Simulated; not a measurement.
# Simulated STM of Cr(100)-(3x1)-As, hollow site, part 3 of 4

Aim: Tersoff-Hamann images and vacuum spectra of Cr(100)-(3x1)-As, hollow site.

Plane-wave DFT, PBE, built-in PAW (the session's first sound run).

So far, work function, upper face (eV): step 2 (relaxation) 4.30.

## 3. Band densities for the images (continued)

Level of this step: plane-wave DFT, PBE, built-in PAW; Tersoff-Hamann images.

Spin density in the ca plane at fractional y = 0.500, with atoms of Cr and As within 0.2 Å of it.

Ten even steps from '0' (-1.7 e/Å³) to '9' (0.1 e/Å³), each cell a mean:
```
99999999999999999999999999999999999999999999
99999999889999998999999999999999999999999999
99999997447999975589999999999999999999999999
99999996006999960279999999999999999999999999
99999997347999974589999999999999999999999999
99999998889999998899999999999999999999999999
99999999999999999999999999999999999999999999
99999999999999999999999999999999999999999999
99999999999999999999999999999999999999999999
99999998888999988889999999999999999999999999
99999997227999973479999999999999999999999999
99999996006999961279999999999999999999999999
99999998668999986689999999999999999999999999
99999999999999999999999999999999999999999999
99999999999999999999999999999999999999999999
99999999999999999999999999999999999999999999
99999999999999999999999999999999999999999999
99999998668999987789999999999999999999999999
99999996006999972279999999999999999999999999
99999996116999973379999999999999999999999999
99999998778999987789999999999999999999999999
99999999999999999999999999999999999999999999
99999999999999999999999999999999999999999999
```
Columns run along c (16.0 Å, from fractional 0.28 to 0.94 of the cell), rows up along a (8.6 Å). Atoms in or near the plane, at fractional coordinates: Cr at (0.41, 0.17), Cr at (0.41, 0.50), Cr at (0.41, 0.83), Cr at (0.53, 0.17), Cr at (0.52, 0.50), Cr at (0.52, 0.83), As at (0.64, 0.17).

Band density in the ca plane at fractional y = 0.500, with atoms of Cr and As within 0.2 Å of it.

Ten steps, logarithmic in the rise over the least value, from '0' (-0.03 × 1e-2 Å⁻³) to '9' (1.63 × 1e-2 Å⁻³), each cell a mean:
```
22333333333333333333333332222222222222222222
23334434554333334433333333222222222222222222
23344445775444457753333333222222222222222222
23344446886445568863333433322222222222222222
23344445875444557753334443322222222222222222
23344434554344445533334443322222222222222222
23334333333333334333334443322222222222222222
22333333333333333333334444322222222222222222
23334333433333334333334443322222222222222222
23344434664444445533334443322222222222222222
23344445885444568753334433322222222222222222
23344446886445568863333333222222222222222222
23344445775444446643333333222222222222222222
23334333454333334433333333222222222222222222
22333333333233233333333332222222222222222222
22333333333223233322333332222222222222222222
23334434443333334432233333433222222222222222
23334445775334567754234334543322222222222222
23344446886445689985334303654322222222222222
23344446886445689985334314554322222222222222
23334445665334456653233334543322222222222222
23333333443333334432233333333222222222222222
22333333333222233322333332222222222222222222
```
Columns run along c (16.0 Å, from fractional 0.28 to 0.94 of the cell), rows up along a (8.6 Å). Atoms in or near the plane, at fractional coordinates: Cr at (0.41, 0.17), Cr at (0.41, 0.50), Cr at (0.41, 0.83), Cr at (0.53, 0.17), Cr at (0.52, 0.50), Cr at (0.52, 0.83), As at (0.64, 0.17).

Band density in the ca plane at fractional y = 0.500, with atoms of Cr and As within 0.2 Å of it.

Values in units of 1e-2 Å⁻³, 12 rows by 16 columns, each cell a mean:
```
0.4 0.9 0.8 0.7 0.7 0.5 0.6 0.7 0.4 0.1 0.0 0.0 0.0 0.0 0.0 0.0
0.4 0.8 1.8 5.5 1.0 2.5 4.6 0.5 0.3 0.1 0.0 0.0 0.0 0.0 0.0 0.0
0.4 0.9 1.4 3.7 1.0 2.2 2.9 0.6 0.4 0.1 0.0 0.0 0.0 0.0 0.0 0.0
0.4 0.9 0.7 0.5 0.6 0.5 0.6 0.9 0.5 0.1 0.0 0.0 0.0 0.0 0.0 0.0
0.4 0.9 0.8 0.7 0.7 0.6 0.7 0.8 0.5 0.1 0.0 0.0 0.0 0.0 0.0 0.0
0.4 0.8 1.8 5.6 1.1 2.9 4.5 0.5 0.3 0.1 0.0 0.0 0.0 0.0 0.0 0.0
0.4 0.9 1.5 3.6 0.9 1.7 3.0 0.5 0.3 0.1 0.0 0.0 0.0 0.0 0.0 0.0
0.4 0.9 0.8 0.5 0.6 0.5 0.4 0.7 0.4 0.2 0.0 0.0 0.0 0.0 0.0 0.0
0.4 0.8 0.8 0.7 0.6 0.6 0.5 0.5 0.4 0.5 0.2 0.0 0.0 0.0 0.0 0.0
0.3 0.7 1.9 5.9 0.8 3.3 6.5 0.4 0.3 0.9 0.4 0.0 0.0 0.0 0.0 0.0
0.4 0.7 1.5 3.8 0.7 2.2 4.0 0.4 0.4 0.9 0.3 0.0 0.0 0.0 0.0 0.0
0.4 0.9 0.8 0.5 0.6 0.5 0.4 0.6 0.4 0.4 0.1 0.0 0.0 0.0 0.0 0.0
```
Columns run along c (16.0 Å, from fractional 0.28 to 0.94 of the cell), rows up along a (8.6 Å). Atoms in or near the plane, at fractional coordinates: Cr at (0.41, 0.17), Cr at (0.41, 0.50), Cr at (0.41, 0.83), Cr at (0.53, 0.17), Cr at (0.52, 0.50), Cr at (0.52, 0.83), As at (0.64, 0.17).

By hand: a state at energy E under a flat barrier decays with κ = 0.512 √(barrier in eV) Å⁻¹. For the window at +0.05 V the mean barrier is 4.28 − (+0.03) = 4.25 eV, so κ = 1.06 Å⁻¹ for states at the zone centre; the fit gives 1.17 Å⁻¹. It is larger, as for states with momentum along the surface, which decay faster.

Over the biases and setpoints the corrugation runs from 0.68 to 0.98 Å.

## 4. The same run with other settings

A run with a changed input: it repeats the earlier run that gave the images with kpoints.mp_grid.grid from [8, 20, 1] to [2, 5, 1]; its output block differs too.

input.yaml reads:

```yaml
crystal:
  lattice:
    - [8.64, 0.0, 0.0]
    - [0.0, 2.88, 0.0]
    - [0.0, 0.0, 24.4259699877]
  atoms:
    - { symbol: Cr, position: [1.7e-09, 0.0, 0.3479902745], spin: 2.0 }
    - { symbol: Cr, position: [0.3333333317, 0.0, 0.3479902745], spin: 2.0 }
    - { symbol: Cr, position: [0.6666666667, 0.0, 0.3479902745], spin: 2.0 }
    - { symbol: Cr, position: [0.1666666667, 0.5, 0.406943921], spin: -2.0 }
    - { symbol: Cr, position: [0.5000000017, 0.5, 0.406943921], spin: -2.0 }
    - { symbol: Cr, position: [0.8333333317, 0.5, 0.406943921], spin: -2.0 }
    - { symbol: Cr, position: [0.0001482353, 0.0, 0.465998238], spin: 2.0 }
    - { symbol: Cr, position: [0.333185098, 0.0, 0.465998238], spin: 2.0 }
    - { symbol: Cr, position: [0.6666666667, 0.0, 0.4648212557], spin: 2.0 }
    - { symbol: Cr, position: [0.1666666667, 0.5, 0.526967185], spin: -2.0 }
    - { symbol: Cr, position: [0.5012834522, 0.5, 0.524895558], spin: -2.0 }
    - { symbol: Cr, position: [0.8320498811, 0.5, 0.524895558], spin: -2.0 }
    - { symbol: Cr, position: [-0.005573783, 0.0, 0.5819558671], spin: 2.0 }
    - { symbol: Cr, position: [0.3389071163, 0.0, 0.5819558671], spin: 2.0 }
    - { symbol: Cr, position: [0.6666666667, 0.0, 0.578746801], spin: 2.0 }
    - { symbol: As, position: [0.1666666667, 0.5, 0.6396561487] }
magnetization:
  spin_polarized: true
kpoints:
  mp_grid: { grid: [2, 5, 1] }
hamiltonian:
  xc: pbe
scf:
  occupations: { method: fermi_dirac, width: 0.05 }
  convergence: { dr2_threshold: 1.0e-09 }
  n_extra_bands: 31
efield:
  axis: 3
  dipole_correction: true
  ramp_position: 0.97
  ramp_width: 0.06
output:
  band_densities: [{ e_range: [-0.4, 0] }, { e_range: [0, 0.4] }]
  write_potential: true
  write_density: true
  volumetric_format: npy
```

The run is started by

```sh
$ dft run input.yaml --threads 4 --pin off --max-ram 12288MiB --backend cpu --events-out ev --progress --plain --runs-dir out
```

Numbers of over 12 decimals in the logs are rounded to 6 here.

The log of the run:

```text
[...]
Crystal: 16 atoms, lattice volume = 607.796 Å³
Basis set: ecut = 420 eV, 11917 PW (Γ)
Bands: 144, of which v1, the nominal top of the filled ones, is band 113 counted from 1 (112 counted from 0)
Symmetry: 4 space group operations
k-points: 6 of 10
[...]
Starting moments: Σ|m| = 30 μB on 15 of 16 sites
[...]
SCF iter   1: F=—  HF=-55547.627032 eV  |F-HF|=—  |Δ(HF+E_count)|=         —  Δρ=7.34e-2 (↑7.34e-2 ↓7.10e-2)  dr2=1.04e2  dr2_m=9.57e0  M=6.002 μB ∫|m|=15.041 μB  β_m=1.00  ethr=3.10e-3  p=-0.000 e·Å  D=-7.56e-7 V/Å  ΔV_dip=0.00 eV  dr2_dipole=9.17e-1  V_vac-E_F(+/−)=6.36/6.36 eV  ⟨swp⟩=8.9  Hψ=8166  notcnv=0
[...]
SCF iter  19: F=-55514.623232 eV  HF=-55514.623232 eV  |F-HF|=6.18e-10  |Δ(HF+E_count)|=  4.15e-10  Δρ=6.00e-8 (↑6.00e-8 ↓5.25e-8)  dr2=9.38e-11  dr2_m=4.67e-12  M=10.681 μB ∫|m|=29.076 μB  ethr=1.00e-12  p=-0.078 e·Å  D=-2.33e-2 V/Å  ΔV_dip=0.57 eV  dr2_dipole=1.49e-13  V_vac-E_F(+/−)=4.29/3.72 eV  ⟨swp⟩=11.1  Hψ=5666  notcnv=0
SCF 1 converged in 19 iterations: F = -55514.623232 eV  dr2 = 9.38e-11
[...]
SCF converged after 19 iterations
Magnetization: 10.6807 μB (117.8403 up, 107.1597 down)
Absolute magnetization: 29.0764 μB (∫|ρ↑−ρ↓|, with the PAW one-centre terms)
[...]
Per-site moments (μB) at R_I (Å): [(2.620625, 1.028838), (2.620625, 1.028838), (2.598429, 1.028838), (-1.538668, 1.028838), (-1.512909, 1.022615), (-1.512909, 1.022615), (1.293174, 1.029119), (1.293174, 1.029119), (1.231639, 1.022615), (-1.220364, 1.018154), (-1.270784, 0.997328), (-1.270784, 0.997328), (1.790448, 1.009097), (1.790448, 1.009097), (2.195774, 0.997328), (-0.045716, 1.033276)]
Free energy (F): -55514.623232 eV
[...]
Internal energy: -55514.546420 eV  (E = F + TS)
E sigma→0 (E₀):  -55514.584826 eV
Entropy (-TS):   -0.076813 eV (-4.801 meV/atom)
Fermi energy:    3.308413 eV
Dipole field:    D = -0.023305 V/Å  (p = -0.078280 e·Å, saw-weighted, corrected)
Work function:   Φ+ = 4.2858 eV   Φ− = 3.7165 eV
[...]
--- Band table (eV; the first three rows and the last of 12) ---
  k-point 0 ↑: bands = [... 109 lower, 2.4235, 2.4585, 2.5477, 2.6111, 2.6499, 2.6720, 2.9362, 3.0413, ... 27 higher]
  k-point 1 ↑: bands = [... 109 lower, 2.3528, 2.3567, 2.4466, 2.4789, 2.5399, 2.5566, 2.7412, 2.9043, ... 27 higher]
  k-point 2 ↑: bands = [... 109 lower, 2.6460, 2.6858, 2.7369, 2.8957, 3.0901, 3.1092, 3.2333, 3.2464, ... 27 higher]
  k-point 5 ↓: bands = [... 109 lower, 4.0618, 4.1764, 4.2399, 4.2816, 4.3215, 4.3528, 4.3783, 4.3894, ... 27 higher]
--- Band densities, each state counted as filled ---
  window                                       electrons  max residual (eV)  cut levels
  e_range: [-0.4, 0]                 2.500000 + 1.500000             2.2e-6           0
  e_range: [0, 0.4]                  3.200000 + 1.400000             5.8e-6           0
```

The job ended after 88 s (4 threads of Arm Neoverse V2, shared host; peak memory 2.4 GiB; 5.1 min of CPU time).

```csv
quantity,this run,earlier run,difference
"work function, upper face (eV)",4.286,4.278,0.0075
"work function, lower face (eV)",3.717,3.679,0.038
dipole along the normal (e·Å),-0.07828,-0.08243,0.0042
total moment (μB),10.68,10.37,0.31
decay constant at -0.4 V (Å⁻¹),1.178,1.158,0.019
"corrugation at -0.4 V, setpoint from 3.5 Å (Å)",0.9537,0.7911,0.16
"corrugation at -0.4 V, setpoint from 3.5 Å, polarised tip (Å)",0.9829,0.7588,0.22
decay constant at +0.4 V (Å⁻¹),1.114,1.137,-0.023
"corrugation at +0.4 V, setpoint from 3.5 Å (Å)",0.8265,0.7183,0.11
```

What moves beyond 0.01 in its unit (for the dipole 0.5 % and 5e-5 e·Å, for corrugations under 0.1 Å a tenth of their size): corrugation at -0.4 V, setpoint from 3.5 Å, polarised tip (+0.224 Å), corrugation at -0.4 V, setpoint from 3.5 Å (+0.163 Å), total moment (+0.306 μB), corrugation at +0.4 V, setpoint from 3.5 Å (+0.108 Å) and dipole along the normal (+0.00415 e·Å), among others.

The change shows in the results, which are not taken further.

[end of part 3 of 4]

[Logs are printed without paths, hosts, clocks, repeated set-up lines and the standing remarks that a program may print on its own settings, such as how far it seeks lower states.]

[Hosts, paths, dates, database ids (printed as entryN), source tags and the programs' standing remarks are cut or masked in the printed files.]
